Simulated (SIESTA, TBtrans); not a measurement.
# benzoquinonedithiolate between adatoms on two Au(111) faces, 3 x 3 cell: electron transport

Which level of theory is enough for the transmission of benzoquinonedithiolate between adatoms on two Au(111) faces, 3 x 3 cell? The current runs along the third cell vector; the first and last atoms are layers of the leads.

Program: SIESTA 5.4.2 and TBtrans 5.4.2. Level of theory: PBE, numerical atomic orbitals (DZP), PseudoDojo norm-conserving files converted to PSML; other levels are named step by step, in the first sound run; inputs show where later runs differ. Results are calculated unless marked as measured.

This is a report of a sequence of runs, with most program output left out.

## (1) Starting point

The cell holds 86 atoms: 74 Au, 2 S, 2 H, 6 C and 2 O. Cell: a = 8.846 Å, b = 8.846 Å, c = 31.278 Å, α = 90.0°, β = 90.0°, γ = 60.0°. Regions: left electrode layer, 27 atoms (27 Au); scattering region, 32 atoms (20 Au, 2 S, 2 H, 6 C and 2 O); right electrode layer, 27 atoms (27 Au). The structure's axis is c.

## (2) One principal layer of the lead

The half-infinite leads enter through self-energies, which come from the Hamiltonian of one bulk principal layer. This run also gives the lead's Fermi level, to which the junction is matched.

Input file ELEC.fdf:

```
SystemLabel ELEC
NumberOfAtoms 27
NumberOfSpecies 5
%block ChemicalSpeciesLabel
  1 79 Au
  2 16 S
  3 1 H
  4 6 C
  5 8 O
%endblock ChemicalSpeciesLabel
LatticeConstant 1.0 Ang
%block LatticeVectors
  8.845906 0.000000 0.000000
  4.422953 7.660779 0.000000
  0.000000 0.000000 7.222652
%endblock LatticeVectors
AtomicCoordinatesFormat Ang
%block AtomicCoordinatesAndAtomicSpecies
  0.000000 0.000000 1.203775 1
  1.474318 2.553593 1.203775 1
  2.948635 5.107186 1.203775 1
  2.948635 0.000000 1.203775 1
  4.422953 2.553593 1.203775 1
  5.897271 5.107186 1.203775 1
  5.897271 0.000000 1.203775 1
  7.371588 2.553593 1.203775 1
  8.845906 5.107186 1.203775 1
  1.474318 0.851198 3.611326 1
  2.948635 3.404791 3.611326 1
  4.422953 5.958384 3.611326 1
  4.422953 0.851198 3.611326 1
  5.897271 3.404791 3.611326 1
  7.371588 5.958384 3.611326 1
  7.371588 0.851198 3.611326 1
  8.845906 3.404791 3.611326 1
  10.320223 5.958384 3.611326 1
  2.948635 1.702395 6.018877 1
  4.422953 4.255988 6.018877 1
  5.897271 6.809581 6.018877 1
  5.897271 1.702395 6.018877 1
  7.371588 4.255988 6.018877 1
  8.845906 6.809581 6.018877 1
  8.845906 1.702395 6.018877 1
  10.320223 4.255988 6.018877 1
  11.794541 6.809581 6.018877 1
%endblock AtomicCoordinatesAndAtomicSpecies
XC.Functional GGA
XC.Authors PBE
PAO.BasisSize DZP
PAO.EnergyShift 0.01 Ry
PAO.SplitNorm 0.15
Mesh.Cutoff 300 Ry
ElectronicTemperature 300 K
Spin non-polarized
MaxSCFIterations 200
SCF.MustConverge true
SCF.DM.Tolerance 0.0001
SCF.H.Tolerance 0.001 eV
SCF.Mixer.Method Pulay
SCF.Mixer.Weight 0.05
SCF.Mixer.History 10
WriteMullikenPop 1
%block kgrid.MonkhorstPack
  4 0 0 0.0
  0 4 0 0.0
  0 0 14 0.0
%endblock kgrid.MonkhorstPack
Diag.ParallelOverK true
TS.HS.Save true
TS.DE.Save true
```

Run with:

```
$ OMP_NUM_THREADS=1 mpirun -n 4 siesta ELEC.fdf > dzp.lead.out
```

Run time: 3 min. Hardware: 4 MPI ranks of Arm Neoverse V1, shared host; peak memory 1.1 GiB.

Numbers from this step:

| Property | Result |
| --- | --- |
| free energy | -108849.9761 eV |
| Fermi energy | -1.566 eV |
| orbitals | 513 |
| largest coupling past the next principal layer | 0 eV |

SIESTA lists orbital radii in bohr. The longest on the lead's atoms, 6.13 bohr, is 3.24 Å, so two such orbitals overlap up to 6.49 Å; the nearest atoms of layers two apart are 9.78 Å apart. The projectors of the pseudopotentials let the Hamiltonian reach a little farther than the overlap.

The open system couples each principal layer to its neighbours alone. The stored Hamiltonian has no element past the next layer.

## (3) Self-consistent junction, 0 V, case PBE, DZP

This step: PBE, numerical atomic orbitals (DZP), PseudoDojo norm-conserving files converted to PSML; periodic run of the junction (SIESTA 5.4.2).

The junction runs as a periodic cell, and its Hamiltonian is saved for the transmission.

Input file DEV.fdf:

```
SystemLabel DEV
NumberOfAtoms 86
NumberOfSpecies 5
%block ChemicalSpeciesLabel
  1 79 Au
  2 16 S
  3 1 H
  4 6 C
  5 8 O
%endblock ChemicalSpeciesLabel
LatticeConstant 1.0 Ang
%block LatticeVectors
  8.845906 0.000000 0.000000
  4.422953 7.660779 0.000000
  0.000000 0.000000 31.277633
%endblock LatticeVectors
AtomicCoordinatesFormat Ang
%block AtomicCoordinatesAndAtomicSpecies
  0.000000 0.000000 1.203775 1
  1.474318 2.553593 1.203775 1
  2.948635 5.107186 1.203775 1
  2.948635 0.000000 1.203775 1
  4.422953 2.553593 1.203775 1
  5.897271 5.107186 1.203775 1
  5.897271 0.000000 1.203775 1
  7.371588 2.553593 1.203775 1
  8.845906 5.107186 1.203775 1
  1.474318 0.851198 3.611326 1
  2.948635 3.404791 3.611326 1
  4.422953 5.958384 3.611326 1
  4.422953 0.851198 3.611326 1
  5.897271 3.404791 3.611326 1
  7.371588 5.958384 3.611326 1
  7.371588 0.851198 3.611326 1
  8.845906 3.404791 3.611326 1
  10.320223 5.958384 3.611326 1
  2.948635 1.702395 6.018877 1
  4.422953 4.255988 6.018877 1
  5.897271 6.809581 6.018877 1
  5.897271 1.702395 6.018877 1
  7.371588 4.255988 6.018877 1
  8.845906 6.809581 6.018877 1
  8.845906 1.702395 6.018877 1
  10.320223 4.255988 6.018877 1
  11.794541 6.809581 6.018877 1
  4.422953 2.553593 8.185672 1
  3.465554 2.000813 10.259381 2
  5.808686 3.353661 11.301029 3
  4.029203 2.326245 11.865215 4
  5.169178 2.984430 12.094956 4
  2.136457 1.233438 12.863117 5
  3.190951 1.842267 13.001022 4
  5.654963 3.264908 13.461509 4
  6.709457 3.873737 13.599415 5
  3.676736 2.122745 14.367576 4
  4.816710 2.780931 14.597316 4
  3.037228 1.753516 15.161502 3
  5.380356 3.106367 16.203152 2
  4.422953 2.553593 18.276860 1
  1.474318 0.851198 20.443655 1
  2.948635 3.404791 20.443655 1
  4.422953 5.958384 20.443655 1
  4.422953 0.851198 20.443655 1
  5.897271 3.404791 20.443655 1
  7.371588 5.958384 20.443655 1
  7.371588 0.851198 20.443655 1
  8.845906 3.404791 20.443655 1
  10.320223 5.958384 20.443655 1
  2.948635 1.702395 22.851206 1
  4.422953 4.255988 22.851206 1
  5.897271 6.809581 22.851206 1
  5.897271 1.702395 22.851206 1
  7.371588 4.255988 22.851206 1
  8.845906 6.809581 22.851206 1
  8.845906 1.702395 22.851206 1
  10.320223 4.255988 22.851206 1
  11.794541 6.809581 22.851206 1
  0.000000 0.000000 25.258757 1
  1.474318 2.553593 25.258757 1
  2.948635 5.107186 25.258757 1
  2.948635 0.000000 25.258757 1
  4.422953 2.553593 25.258757 1
  5.897271 5.107186 25.258757 1
  5.897271 0.000000 25.258757 1
  7.371588 2.553593 25.258757 1
  8.845906 5.107186 25.258757 1
  1.474318 0.851198 27.666307 1
  2.948635 3.404791 27.666307 1
  4.422953 5.958384 27.666307 1
  4.422953 0.851198 27.666307 1
  5.897271 3.404791 27.666307 1
  7.371588 5.958384 27.666307 1
  7.371588 0.851198 27.666307 1
  8.845906 3.404791 27.666307 1
  10.320223 5.958384 27.666307 1
  2.948635 1.702395 30.073858 1
  4.422953 4.255988 30.073858 1
  5.897271 6.809581 30.073858 1
  5.897271 1.702395 30.073858 1
  7.371588 4.255988 30.073858 1
  8.845906 6.809581 30.073858 1
  8.845906 1.702395 30.073858 1
  10.320223 4.255988 30.073858 1
  11.794541 6.809581 30.073858 1
%endblock AtomicCoordinatesAndAtomicSpecies
XC.Functional GGA
XC.Authors PBE
PAO.BasisSize DZP
PAO.EnergyShift 0.01 Ry
PAO.SplitNorm 0.15
Mesh.Cutoff 300 Ry
ElectronicTemperature 300 K
Spin non-polarized
MaxSCFIterations 200
SCF.MustConverge true
SCF.DM.Tolerance 0.0001
SCF.H.Tolerance 0.001 eV
SCF.Mixer.Method Pulay
SCF.Mixer.Weight 0.05
SCF.Mixer.History 10
WriteMullikenPop 1
%block kgrid.MonkhorstPack
  4 0 0 0.0
  0 4 0 0.0
  0 0 2 0.0
%endblock kgrid.MonkhorstPack
%block TS.Elecs
  Left
  Right
%endblock TS.Elecs
%block TS.Elec.Left
  HS ELEC.TSHS
  chemical-potential Left
  semi-inf-direction -A3
  electrode-position 1
  bulk false
  Eta 0.0001 eV
  Out-of-core true
  tbt.Out-of-core false
%endblock TS.Elec.Left
%block TS.Elec.Right
  HS ELEC.TSHS
  chemical-potential Right
  semi-inf-direction +A3
  electrode-position end -1
  bulk false
  Eta 0.0001 eV
  Out-of-core true
  tbt.Out-of-core false
%endblock TS.Elec.Right
%block TS.ChemPots
  Left
  Right
%endblock TS.ChemPots
%block TS.ChemPot.Left
  mu V/2
  contour.eq
    begin
      C-Left
      T-Left
    end
%endblock TS.ChemPot.Left
%block TS.Contour.C-Left
  part circle
  from -130.0 eV + V/2 to -10 kT + V/2
  points 40
  method g-legendre
%endblock TS.Contour.C-Left
%block TS.Contour.T-Left
  part tail
  from prev to inf
  points 10
  method g-fermi
%endblock TS.Contour.T-Left
%block TS.ChemPot.Right
  mu -V/2
  contour.eq
    begin
      C-Right
      T-Right
    end
%endblock TS.ChemPot.Right
%block TS.Contour.C-Right
  part circle
  from -130.0 eV - V/2 to -10 kT - V/2
  points 40
  method g-legendre
%endblock TS.Contour.C-Right
%block TS.Contour.T-Right
  part tail
  from prev to inf
  points 10
  method g-fermi
%endblock TS.Contour.T-Right
TS.Elecs.Neglect.Principal true
TS.Contours.Eq.Pole 2.5 eV
%block TS.Contours.nEq
  neq
%endblock TS.Contours.nEq
%block TS.Contour.nEq.neq
  part line
  from -|V|/2 - 5 kT to |V|/2 + 5 kT
  delta 0.02 eV
  method mid-rule
%endblock TS.Contour.nEq.neq
SaveElectrostaticPotential true
DM.UseSaveDM true
SolutionMethod diagon
TS.HS.Save true
```

Run with:

```
$ OMP_NUM_THREADS=1 mpirun -n 4 siesta DEV.fdf > dzp.scf0.out
```

Elapsed: 50 min, on 4 MPI ranks; peak memory 1.8 GiB.

Numbers from this step:

```yaml
free_energy: -300824.8057 eV
fermi_energy: -2.936 eV
orbitals: 1546
```

This run is periodic; the leads' self-energies come in only at the next step. The largest force on an atom between the electrode layers is 2.3 eV/Å, so this geometry lies well off its minimum at this level.

## (4) Transmission at zero bias, case PBE, DZP

This step: PBE, numerical atomic orbitals (DZP), PseudoDojo norm-conserving files converted to PSML; Hamiltonian of the periodic cell between leads' self-energies (TBtrans 5.4.2).

T(E) comes from the Green function of the saved Hamiltonian with both leads attached, energy by energy.

Input file TBT.fdf:

```
TS.Voltage 0 eV
TBT.HS DEV.TSHS
%block TBT.k
  4 0 0 0.0
  0 4 0 0.0
  0 0 1 0.0
%endblock TBT.k
%block TBT.Contour.line
  from -1.02 eV to 1.02 eV
  delta 0.04 eV
  method mid-rule
%endblock TBT.Contour.line
TBT.T.Bulk true
TBT.DOS.Gf true
TBT.T.Eig 3
TBT.Elecs.Eta 0.0001 eV
%include DEV.fdf
```

Run with:

```
$ OMP_NUM_THREADS=1 mpirun -n 4 tbtrans TBT.fdf > dzp.tbt0.out
```

Run time: 29 min. Hardware: 4 MPI ranks; peak memory 0.64 GiB.

Numbers from this step:

| Quantity | Value |
| --- | --- |
| transmission at the Fermi level | 0.1926 |
| open channels of the lead | 7.685 |
| conductance | 0.2632 G₀ |
| thermopower | 111.9 μV/K |

One spin. Table of transmission by energy, zero at the Fermi level:

| energy (eV) | transmission |
| --- | --- |
| -1.000 | 0.0997 |
| -0.960 | 0.0705 |
| -0.880 | 0.0317 |
| -0.840 | 0.0224 |
| -0.800 | 0.0190 |
| -0.720 | 0.0340 |
| -0.680 | 0.0629 |
| -0.640 | 0.136 |
| -0.560 | 1.26 |
| -0.520 | 1.23 |
| -0.440 | 0.782 |
| -0.400 | 0.554 |
| -0.360 | 0.459 |
| -0.320 | 0.732 |
| -0.280 | 0.424 |
| -0.240 | 0.380 |
| -0.200 | 0.468 |
| -0.120 | 0.985 |
| -0.080 | 0.841 |
| -0.040 | 0.429 |
| 0.000 | 0.193 |
| 0.040 | 0.0942 |
| 0.080 | 0.0511 |
| 0.120 | 0.0302 |
| 0.200 | 0.0126 |
| 0.240 | 0.00887 |
| 0.280 | 0.00751 |
| 0.360 | 0.0121 |
| 0.400 | 0.0141 |
| 0.440 | 0.00447 |
| 0.520 | 8.3e-4 |
| 0.560 | 6.0e-4 |
| 0.640 | 3.7e-4 |
| 0.680 | 3.0e-4 |
| 0.720 | 2.7e-4 |
| 0.800 | 2.9e-4 |
| 0.840 | 3.3e-4 |
| 0.880 | 4.1e-4 |
| 0.960 | 6.7e-4 |
| 1.000 | 8.8e-4 |

At the mean Fermi level; k in fractions of b1, b2. Transmission by k:

| k1 | k2 | weight | t |
| --- | --- | --- | --- |
| -0.25 | -1.09e-17 | 0.125 | 0.2182 |
| 0 | 0 | 0.0625 | 0.2698 |
| 0.5 | 2.17e-17 | 0.0625 | 0.1043 |
| -0.25 | 0.25 | 0.125 | 0.1168 |
| 0 | 0.25 | 0.125 | 0.2182 |
| 0.25 | 0.25 | 0.125 | 0.242 |
| 0.5 | 0.25 | 0.125 | 0.203 |
| -0.25 | 0.5 | 0.125 | 0.203 |
| 0 | 0.5 | 0.0625 | 0.1043 |
| 0.5 | 0.5 | 0.0625 | 0.2001 |

One spin. Table of open channels of the lead by energy, zero at the Fermi level:

energy (eV), open channels of the lead and a bar from the least value:
```
   -1.000       5.69 
   -0.960       5.68 
   -0.880       5.69 
   -0.840       5.69 
   -0.800       5.69 
   -0.720       5.69 
   -0.680       5.69 
   -0.640       5.69 
   -0.560       5.81 ##
   -0.520       5.81 ##
   -0.440       6.56 #############
   -0.400       6.56 #############
   -0.360       6.56 #############
   -0.280       7.68 ##############################
   -0.240       7.68 ##############################
   -0.200       7.68 ##############################
   -0.120       7.68 ##############################
   -0.080       7.68 ##############################
   -0.040       7.68 ##############################
    0.000       7.68 ##############################
    0.040       7.68 ##############################
    0.080       7.68 ##############################
    0.120       7.68 ##############################
    0.200       7.68 ##############################
    0.240       7.31 ########################
    0.280       7.31 ########################
    0.360       7.31 ########################
    0.400       7.31 ########################
    0.440       7.31 ########################
    0.520       7.31 ########################
    0.560       7.31 ########################
    0.640       7.31 ########################
    0.680       7.31 ########################
    0.720       7.31 ########################
    0.800       7.31 ########################
    0.840       7.31 ########################
    0.880       7.31 ########################
    0.960       7.31 ########################
    1.000       7.31 ########################
```

The eigenchannel transmission by energy, zero at the Fermi level:

| energy (eV) | channel 1 | channel 2 | channel 3 |
| --- | --- | --- | --- |
| -1.000 | 0.0961 | 0.00352 | 8.7e-5 |
| -0.960 | 0.0660 | 0.00440 | 8.4e-5 |
| -0.880 | 0.0244 | 0.00723 | 6.4e-5 |
| -0.840 | 0.0138 | 0.00856 | 4.2e-5 |
| -0.800 | 0.0141 | 0.00488 | 1.4e-5 |
| -0.720 | 0.0305 | 0.00274 | 6.8e-4 |
| -0.680 | 0.0490 | 0.0134 | 5.5e-4 |
| -0.640 | 0.0873 | 0.0477 | 5.3e-4 |
| -0.560 | 0.920 | 0.340 | 6.6e-4 |
| -0.520 | 0.778 | 0.450 | 8.2e-4 |
| -0.440 | 0.679 | 0.102 | 0.00157 |
| -0.400 | 0.475 | 0.0766 | 0.00252 |
| -0.360 | 0.366 | 0.0880 | 0.00439 |
| -0.280 | 0.321 | 0.0932 | 0.00938 |
| -0.240 | 0.356 | 0.0148 | 0.00866 |
| -0.200 | 0.452 | 0.0114 | 0.00441 |
| -0.120 | 0.946 | 0.0373 | 0.00134 |
| -0.080 | 0.831 | 0.00905 | 8.7e-4 |
| -0.040 | 0.424 | 0.00435 | 6.0e-4 |
| 0.000 | 0.189 | 0.00353 | 4.4e-4 |
| 0.040 | 0.0908 | 0.00305 | 3.3e-4 |
| 0.080 | 0.0482 | 0.00268 | 2.6e-4 |
| 0.120 | 0.0276 | 0.00237 | 2.1e-4 |
| 0.200 | 0.0106 | 0.00187 | 1.4e-4 |
| 0.240 | 0.00694 | 0.00181 | 1.2e-4 |
| 0.280 | 0.00540 | 0.00200 | 1.0e-4 |
| 0.360 | 0.0108 | 0.00124 | 7.7e-5 |
| 0.400 | 0.0131 | 9.6e-4 | 6.7e-5 |
| 0.440 | 0.00369 | 7.2e-4 | 5.8e-5 |
| 0.520 | 5.5e-4 | 2.3e-4 | 3.9e-5 |
| 0.560 | 4.5e-4 | 1.3e-4 | 3.0e-5 |
| 0.640 | 3.1e-4 | 3.4e-5 | 1.9e-5 |
| 0.680 | 2.8e-4 | 2.3e-5 | 4.9e-6 |
| 0.720 | 2.5e-4 | 1.9e-5 | 4.6e-7 |
| 0.800 | 2.3e-4 | 4.1e-5 | 1.6e-5 |
| 0.840 | 2.4e-4 | 8.0e-5 | 1.5e-5 |
| 0.880 | 2.6e-4 | 1.3e-4 | 1.5e-5 |
| 0.960 | 4.9e-4 | 1.6e-4 | 1.3e-5 |
| 1.000 | 7.1e-4 | 1.5e-4 | 1.3e-5 |

The conductance is 0.263 G0. That is a thermal mean; T at the Fermi level itself gives 0.193 G0. The largest eigenchannels at the Fermi level pass 0.19 and 0.0035 (means over the transverse mesh). The thermopower is positive, since T(E) falls through the Fermi level. By hand: With G0 = 2e²/h = 77.48 µS, G = 0.263 × 77.48 µS = 20.4 µS, a resistance of 49.0 kΩ a cell. Mott's formula S = −(π²k²T/3e) d ln T/dE has the factor 7.33 µV/K × eV at 300 K; T(−0.05 eV) = 0.5318 and T(+0.05 eV) = 0.08343 give a slope of -18.5 per eV and S ≈ 136 µV/K, against 112 from the full integral.

At the Fermi level the transmission is 0.193.

(Continued in part 2 of 2.)

[Logs are printed without paths, hosts, clocks, repeated set-up lines and the standing remarks that a program may print on its own settings, such as how far it seeks lower states.]

[Hosts, paths, dates, database ids (printed as entryN), source tags and the programs' standing remarks are cut or masked in the printed files.]
